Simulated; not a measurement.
# CCH3 on Nb(110), longbridge start, 2x2 cell: work function, bands and core levels, part 2 of 3

Aim: how the adsorbate changes the work function, the valence spectrum and the core levels in CCH3 on Nb(110), longbridge start, 2x2 cell.

DFT, PBE, plane-wave PAW, default files, scalar-relativistic.

So far, work function, upper face (eV): step 2 (the clean face) 4.48; step 3 (relaxation) 3.91.

## (4) Layer-resolved bands, DOS and potential (continued)

The DOS has structure finer than the step of the table below, so its rows give means over 2 eV, whole bins alone (the curve runs from -30.0 to 1.52 eV). Peaks (eV: height): total -6.2: 13.1, -2.5: 22.9, -1.5: 31.4, -0.5: 29.0; Nb 4d -2.5: 18.6, -1.5: 29.6, -0.5: 24.7; Nb 5s -3.4: 4.63, -0.5: 2.95; C 2p -9.4: 1.75, -6.2: 8.42, -5.0: 2.79, -2.0: 1.13; Nb 5p* -2.5: 0.438, 0.1: 1.24, 0.8: 1.05, 1.4: 1.22.

* holds the states left over by the projection beside any projected weight of its own. Table of DOS by E, zero at the Fermi level; means over each step; 7 of 8 lines; values in states/eV/cell:

| E (eV) | total | Nb 4d | Nb 5s | C 2p | Nb 5p* | H 1s | C 2s |
| --- | --- | --- | --- | --- | --- | --- | --- |
| -16 | 0 | 0 | 0 | 0 | 0 | 0 | 0 |
| -14 | 1.000 | 0.0239 | 0.0198 | 0.0766 | 0.00301 | 0.245 | 0.619 |
| -12 | 0 | 0 | 0 | 0 | 0 | 0 | 0 |
| -10 | 0.999 | 0.101 | 0.0624 | 0.246 | 0.0248 | 0.130 | 0.435 |
| -8 | 0.00137 | 1.4e-4 | 8.2e-5 | 3.4e-4 | 3.5e-5 | 1.8e-4 | 6.0e-4 |
| -6 | 2.69 | 0.139 | 0.306 | 1.57 | 0.0521 | 0.623 | 0.00270 |
| -4 | 6.48 | 3.38 | 2.42 | 0.480 | 0.133 | 0.0640 | 0.0133 |
| -2 | 21.8 | 18.9 | 1.66 | 0.698 | 0.404 | 0.116 | 0.0212 |
| 0 | 20.2 | 17.0 | 1.87 | 0.345 | 0.884 | 0.0476 | 0.0399 |

Simulated valence spectra by photon energy, shown to 13 eV, since a deeper line would dwarf them at some energies; the 100 % can be that line's tail at the edge; this run's widths, added to any smearing of the DOS itself: Gaussian 0.1 eV, Lorentzian 0.1 eV plus 0.08 an eV of depth. Table of intensity by binding energy, zero at the Fermi level; values in % of the maximum within 13 eV:

```
binding energy (eV)  21.2 eV  40.8 eV  100 eV  1486.7 eV  9251.7 eV
               -1.0     1.88     2.05    1.31       2.01       2.56
               -0.5     3.79     4.03    2.09       3.96       4.54
                0.0     43.4     45.4    17.4       44.5       47.3
                0.5     90.4     91.6    33.1       93.9       97.0
                1.0     86.5     88.0    26.7       87.0       66.2
                1.5     96.5     97.7    35.6       95.5       66.8
                2.0     64.8     72.0    44.1       60.6       56.1
                2.5     66.4     69.4    38.2       67.2       86.1
                3.0     50.1     52.7    31.9       52.7       90.6
                3.5     27.7     30.6    24.6       30.4       75.1
                4.0     9.16     11.4    16.6       10.7       43.9
                4.5     7.59     11.7    24.5       6.07       28.1
                5.0     12.8     22.4    52.1       5.44       23.0
                5.5     9.33     16.0    38.7       3.03       13.3
                6.0     21.2     36.3    90.4       2.16       6.49
                6.5     11.7     20.0    50.0       1.47       3.94
                7.0     3.55     6.10    15.9       1.05       2.80
                7.5     1.89     3.38    10.1      0.943       2.47
                8.0     1.47     2.89    10.8      0.987       2.49
                8.5     1.74     3.87    18.1       1.29       3.02
                9.0     3.57     8.68    46.7       2.48       5.20
                9.5     5.05     12.6    69.8       3.44       6.98
               10.0     2.12     5.26    28.2       1.70       3.81
               10.5    0.971     2.47    12.6       1.04       2.64
               11.0    0.589     1.63    8.11      0.857       2.33
               11.5        -     1.35    6.91      0.812       2.28
               12.0        -     1.36    7.41      0.839       2.36
               12.5        -     1.64    9.78      0.939       2.57
```

Maxima picked by a test of local sharpness, so broad peaks and shoulders can be missing; peaks within 0.45 eV of a curve's cut are left out. Valence peaks, by row:

| photon energy (eV) | binding energy (eV) | height (% of the maximum within 13 eV) | main shell | its share (%) |
| --- | --- | --- | --- | --- |
| 21.2 | 9.35 | 5.385 | C 2p | 43.08 |
| 21.2 | 6.1 | 23.43 | C 2p | 67.2 |
| 21.2 | 4.95 | 12.9 | C 2p | 63.91 |
| 21.2 | 2.4 | 67.17 | Nb 4d | 91.89 |
| 21.2 | 1.4 | 100 | Nb 4d | 96.1 |
| 21.2 | 0.45 | 91.23 | Nb 4d | 96.69 |
| 40.8 | 14.2 | 9.063 | C 2s | 69.58 |
| 40.8 | 9.4 | 13.4 | C 2s | 46.87 |
| 40.8 | 6.1 | 40.13 | C 2p | 80.45 |
| 40.8 | 5 | 22.58 | C 2p | 75.24 |
| 40.8 | 1.4 | 100 | Nb 4d | 92.27 |
| 40.8 | 0.45 | 92.41 | Nb 4d | 93.28 |
| 100 | 14.2 | 64.92 | C 2s | 91.34 |
| 100 | 9.4 | 74.35 | C 2s | 79.45 |
| 100 | 6.1 | 100 | C 2p | 85.94 |
| 100 | 5 | 52.59 | C 2p | 85.99 |
| 100 | 1.95 | 44.31 | C 2p | 70.88 |
| 100 | 0.5 | 33.32 | C 2p | 40.58 |
| 1487 | 2.45 | 67.46 | Nb 4d | 93.04 |
| 1487 | 1.4 | 100 | Nb 4d | 98.12 |
| 1487 | 0.45 | 94.86 | Nb 4d | 94.71 |
| 9252 | 14.2 | 6.224 | C 2s | 54.41 |
| 9252 | 9.4 | 7.326 | C 2s | 46.06 |
| 9252 | 2.9 | 90.82 | Nb 5s | 69.02 |
| 9252 | 1.4 | 69.19 | Nb 4d | 75.45 |
| 9252 | 0.4 | 100 | Nb 5s | 49.94 |

From the Fermi level. Planar mean, electrostatic potential against z:

z (Å), planar mean, electrostatic potential (eV) and a bar from the least value:
```
      0.0        4.2 ##############################
      0.5        4.3 ##############################
      1.0        4.4 ##############################
      1.5        4.5 ##############################
      2.0        4.5 ##############################
      2.5        4.5 ##############################
      3.0        4.5 ##############################
      3.5        4.5 ##############################
      4.0        4.5 ##############################
      4.5        4.5 ##############################
      5.0        4.3 ##############################
      5.5        3.8 #############################
      6.0        2.4 ############################
      6.5       -1.6 #######################
      7.0      -13.3 #########
      7.5      -21.6 
      8.0      -12.9 ##########
      8.5       -1.9 #######################
      9.0       -4.0 ####################
      9.5      -17.0 #####
     10.0      -20.3 #
     10.5       -8.4 ###############
     11.0       -1.2 #######################
     11.5       -7.7 ################
     12.0      -20.0 ##
     12.5      -17.5 #####
     13.0       -4.6 ###################
     13.5       -2.5 ######################
     14.0      -13.7 #########
     14.5      -21.5 
     15.0      -12.6 ##########
     15.5       -2.9 #####################
     16.0        0.4 #########################
     16.5        2.9 ############################
     17.0        1.5 ###########################
     17.5       -0.1 #########################
     18.0        2.2 ###########################
     18.5        3.6 #############################
     19.0        3.9 #############################
     19.5        3.9 #############################
     20.0        3.9 #############################
     20.5        3.9 #############################
     21.0        3.9 #############################
     21.5        3.9 #############################
     22.0        3.9 #############################
     22.5        3.9 #############################
     23.0        3.9 #############################
     23.5        3.9 #############################
     24.0        3.9 #############################
     24.5        4.1 #############################
```

The intensity has structure finer than the step of the table below, so its rows give means over 2 eV, whole bins alone (the curve runs from -30.0 to 1.43 eV). Peaks (eV: height): C K -6.1: 98.6, -5.0: 52.7, -2.0: 37.0; C K, E along x -6.1: 142, -2.0: 69.8; C K, E along y -6.2: 144, -2.6: 40.6; C K, E along z -9.4: 41.5, -5.0: 134; Nb L-beta2 -1.3: 99.9.

Shapes are the site's partial DOS without matrix elements, which overweights lines from ligand s bands. Table of intensity by emission energy less the core level's binding energy, zero at the Fermi level; means over each step; values in % of the unpolarised maximum:

```csv
emission energy less the core level's binding energy (eV),C K,"C K, E along x","C K, E along y","C K, E along z",Nb L-beta2
-28,0.0624,0.0694,0.0387,0.0791,0.247
-26,0.0614,0.0533,0.0449,0.0859,0.250
-24,0.0742,0.0581,0.0548,0.110,0.283
-22,0.0969,0.0703,0.0689,0.151,0.336
-20,0.137,0.0901,0.0894,0.232,0.413
-18,0.226,0.122,0.121,0.434,0.525
-16,0.639,0.185,0.173,1.56,0.705
-14,2.32,0.330,0.269,6.35,0.988
-12,1.12,0.484,0.479,2.40,1.39
-10,7.30,1.20,1.11,19.6,2.31
-8,6.58,5.72,5.91,8.10,3.88
-6,53.6,63.0,63.6,34.2,9.01
-4,20.7,9.23,15.7,37.2,34.1
-2,26.9,39.4,32.9,8.53,87.0
0,8.27,12.3,8.58,3.57,63.4
```

Sums over each group's atoms; left-over states aren't shared out by site; the window's lower edge cuts through Nb 4p, whose entries are artefacts of the cut. Site centres, by row:

```
       group  element  shell  occupied states  centre of occupied part (eV)  centre up to the window's top (eV)
   adsorbate        H     1s            2.406                        -7.487                              -7.258
   adsorbate        C     2s            2.231                        -11.66                              -11.38
   adsorbate        C     2p            6.503                        -5.056                              -4.719
     layer 1       Nb     5s            2.738                        -3.151                              -2.465
     layer 1       Nb     4p             2.55                        -29.92                              -29.92
     layer 1       Nb     4d            16.61                        -1.791                              -1.192
     layer 2       Nb     5s            2.674                        -3.105                              -2.673
     layer 2       Nb     4p            8.073                        -29.87                              -29.87
     layer 2       Nb     4d            16.76                        -1.736                              -1.295
     layer 3       Nb     5s            2.698                        -3.099                              -2.665
     layer 3       Nb     4p            7.006                        -29.88                              -29.88
     layer 3       Nb     4d            16.68                        -1.723                              -1.268
other layers       Nb     5s            2.981                        -2.513                              -1.767
other layers       Nb     4p            1.019                        -29.93                              -29.93
other layers       Nb     4d             16.8                        -1.434                             -0.8065
```

Shapes are the site's partial DOS without matrix elements, which overweights lines from ligand s bands. Emission peaks, by row:

```
          line  energy (eV)  height (%)
           C K        -9.35        14.9
           C K         -6.1         100
           C K           -5       52.86
           C K        -1.95       36.99
           C K        -0.55       15.98
C K, E along x         -6.1       143.5
C K, E along x        -1.95       70.09
C K, E along x         -0.5       25.45
C K, E along y        -6.15       145.3
C K, E along y        -2.55       40.58
C K, E along y         -1.6       35.44
C K, E along y        -0.15       16.27
C K, E along z        -14.2       9.542
C K, E along z         -9.4       41.55
C K, E along z        -4.95       134.6
C K, E along z        -1.85       11.84
C K, E along z         -0.6       8.488
    Nb L-beta2        -1.25         100
```

The spectra weight each projected shell by its atomic cross section (Dirac–Hartree–Slater) and angular factor, for linear light with the analyser at 0° from the polarisation. Broadening, on top of any smearing of the DOS itself: a Gaussian of 0.1 eV and a Lorentzian of 0.1 eV plus 0.08 times the binding energy (full widths), Fermi edge at 77 K. Each atom is damped by exp[−depth/(λ cos θ)], θ = 0° from the normal, λ from the universal curve. Curves are cut 10 eV under the photon energy, above any shell that the free atom's threshold puts out of reach, or at the lower edge of the window: 11.2 eV at 21.2 eV, 30 eV at 40.8 eV, 30 eV at 100 eV, 30 eV at 1486.7 eV and 30 eV at 9251.7 eV. A star in tables and legends marks shells that hold the states left over by the projection (0.8 % of the filled ones), a stand-in for orbitals that the files don't project on. Dipole terms alone, which is rough above 3 keV; no background, satellites or final-state effects.

How the area divides among the shells (%):

| shell | 21.2 eV | 40.8 eV | 100 eV | 1486.7 eV | 9251.7 eV |
| --- | --- | --- | --- | --- | --- |
| H 1s | 3.3 | 3.0 | 4.5 | 0.0 | 0.0 |
| C 2s | 0.5 | 5.3 | 38.9 | 1.6 | 1.1 |
| C 2p | 12.4 | 19.6 | 40.6 | 0.1 | 0.0 |
| Nb 5s | 0.1 | 0.4 | 5.0 | 3.8 | 19.6 |
| Nb 4p | 0.0 | 9.4 | 6.4 | 39.8 | 66.1 |
| Nb 4d | 83.5 | 62.3 | 4.5 | 54.5 | 12.9 |

The window's lower edge cuts through Nb 4p, so the shares at energies that reach it are artefacts of the cut.

Cross sections used, in Mb an electron:

```csv
shell,21.2 eV,40.8 eV,100 eV,1486.7 eV,9251.7 eV
H 1s,1.9,0.29,0.019,3.0e-6,6.0e-9
C 2s,0.58,0.56,0.18,3.1e-4,1.3e-6
C 2p,2.7,0.84,0.079,9.8e-6,6.5e-9
Nb 5s,0.024,0.027,0.014,2.0e-4,5.1e-6
Nb 4p,-,0.81,0.070,0.0026,2.7e-5
Nb 4d,5.1,1.1,0.023,6.5e-4,1.1e-6
```

Regions along c: top from 15.1 to 21.7 Å, middle from 10.0 to 15.1 Å, bottom from 3.5 to 9.9 Å. The top region begins above the slab's first layer, so it holds the added atoms alone, and the space between regions isn't listed.

The largest force component on a free atom is 0.032 eV/Å, a little over the usual target of 0.03 eV/Å. At the Fermi level the DOS is 22.69 states/eV a cell, and on the broadened curves Nb 4d holds 83 % of the total there.

## (5) Core levels by total-energy differences

XPS shifts tell sites apart. Each chosen atom gets a core hole in a self-consistent pass of its own.

The input, input.yaml:

```yaml
crystal:
  lattice:
    - [6.62, 0.0, 0.0]
    - [3.31, 4.6810468915, 0.0]
    - [0.0, 0.0, 24.9015703372]
  atoms:
    - { symbol: H, position: [0.4292983412, -6.95368e-05, 0.7070191987] }
    - { symbol: H, position: [0.1032518344, 0.1893259972, 0.7118354236] }
    - { symbol: H, position: [0.2923782033, 0.8108321199, 0.7118439113] }
    - { symbol: C_h, position: [0.2700568941, 2.15504e-05, 0.6937599228] }
    - { symbol: C_h, position: [0.2486348548, 5.2751e-06, 0.6330502274] }
    - { symbol: Nb, position: [-0.005095105, -1.73763e-05, 0.5814270742] }
    - { symbol: Nb_h, position: [0.5029514373, -1.79991e-05, 0.5808549818] }
    - { symbol: Nb_h, position: [0.011569852, 0.4744901721, 0.5812771664] }
    - { symbol: Nb, position: [0.4860747647, 0.5254769444, 0.5812753734] }
    - { symbol: Nb, position: [0.7498828132, 0.4994735027, 0.4897109251] }
    - { symbol: Nb, position: [0.2493961765, 0.5004501759, 0.4897106425] }
    - { symbol: Nb, position: [0.7490998335, -3.87323e-05, 0.4889159828] }
    - { symbol: Nb, position: [0.2498259758, -3.5709e-05, 0.4886415694] }
    - { symbol: Nb_h, position: [0.0, 0.0, 0.395176823] }
    - { symbol: Nb, position: [0.5, 0.0, 0.395176823] }
    - { symbol: Nb, position: [0.0, 0.5, 0.395176823] }
    - { symbol: Nb, position: [0.5, 0.5, 0.395176823] }
    - { symbol: Nb, position: [0.75, 0.5, 0.301185825] }
    - { symbol: Nb, position: [0.25, 0.5, 0.301185825] }
    - { symbol: Nb, position: [0.75, 0.0, 0.301185825] }
    - { symbol: Nb, position: [0.25, 0.0, 0.301185825] }
kpoints:
  mp_grid: { grid: [8, 8, 1] }
scf:
  occupations: { method: fermi_dirac, width: 0.05 }
  n_extra_bands: 16
hamiltonian:
  xc: pbe
  pseudopotentials: { kind: paw }
output:
  forces: true
  write_potential: true
  volumetric_format: []
  core_levels:
    shells: { C_h: "1s", Nb_h: "3d" }
    counted_from: fermi_level
    add_spin: false
efield:
  axis: 3
  dipole_correction: true
```

On the command line:

```console
> dft run input.yaml --threads 8 --pin off --max-ram 20480MiB --backend cpu --events-out ev --progress --plain --runs-dir out
```

Run time: 2.6 min. Hardware: 8 threads of AMD EPYC 9R45, shared host; peak memory 5.1 GiB; 20 min of CPU time.

Levels are total-energy differences with one electron taken from the core. The electron goes to the Fermi level, so the difference is a binding energy from E_F. The hole's nearest image is 5.7 Å away, and the holes carry no spin, so absolute levels are rough.

| atom | region | shell | level (eV) | shift (eV) | potential at nucleus, shift (V) | j lines (eV) | doubts |
| --- | --- | --- | --- | --- | --- | --- | --- |
| C4 | adsorbate | 1s | 283.73 | +2.11 | +0.14 | - | - |
| C5 | adsorbate | 1s | 281.62 | +0.00 | +0.00 | - | - |
| Nb7 | layer 1 | 3d | 201.47 | +0.06 | +0.11 | 203.13 / 200.37 | - |
| Nb8 | layer 1 | 3d | 201.61 | +0.21 | +0.45 | 203.27 / 200.51 | - |
| Nb14 | layer 3 | 3d | 201.41 | +0.00 | +0.00 | 203.07 / 200.31 | - |

Levels of p, d and f shells are means over their two j lines, weighted by degeneracy; the splitting comes from the atom's own solve. Shifts count from the last listed atom of each element. A higher potential at the nucleus binds core electrons more tightly, so that column is a rough initial-state shift.

The C 1s lines of the listed atoms alone (other atoms of the cell aren't counted), as Gaussians 0.8 eV wide, no depth weighting. Table of intensity by C 1s level; read off at these points:

```csv
C 1s level (eV),intensity (%)
280.20,0.0169
280.30,0.0555
280.40,0.166
280.50,0.454
280.60,1.15
280.70,2.65
280.80,5.59
280.90,10.9
281.00,19.3
281.10,31.6
281.20,47.3
281.30,64.9
281.40,81.7
281.50,94.3
281.60,99.8
281.61,100.0
281.70,97.0
281.80,86.3
281.90,70.5
282.00,52.8
282.10,36.3
282.20,22.8
282.30,13.2
282.40,7.03
282.50,3.54
282.60,1.91
282.70,1.64
282.80,2.62
282.90,5.18
283.00,10.0
283.10,18.0
283.20,29.8
283.30,45.0
283.40,62.6
283.50,79.7
283.60,93.0
283.70,99.6
283.73,100.0
283.80,97.8
283.90,88.1
284.00,72.8
284.10,55.1
284.20,38.3
284.30,24.4
284.40,14.2
284.50,7.62
284.60,3.75
284.70,1.69
284.80,0.696
284.90,0.265
285.00,0.0919
285.10,0.0291
285.20,0.00857
```

The Nb 3d lines of the listed atoms alone (other atoms of the cell aren't counted), as Gaussians 0.5 eV wide, no depth weighting. Table of intensity by Nb 3d level; read off at these points:

Nb 3d level (eV), intensity (%) and a bar:
```
  199.250          0 
  199.500          0 
  199.750          2 #
  200.000         23 #######
  200.250         83 #########################
  200.403        100 ##############################
  200.500         90 ###########################
  200.750         30 #########
  201.000          3 #
  201.250          0 
  201.500          0 
  201.750          0 
  202.000          0 
  202.250          0 
  202.500          1 
  202.750         14 ####
  203.000         54 ################
  203.149         67 ####################
  203.250         61 ##################
  203.500         22 #######
  203.750          2 #
  204.000          0 
  204.250          0
```

(Continued in part 3 of 3.)

[Logs are printed without paths, hosts, clocks, repeated set-up lines and the standing remarks that a program may print on its own settings, such as how far it seeks lower states.]

[Hosts, paths, dates, database ids (printed as entryN), source tags and the programs' standing remarks are cut or masked in the printed files.]

[Maps of the electrostatic potential energy from the program leave out the sawtooth potential of an applied field or a dipole correction, so their vacuum need not be flat; work functions include it.]
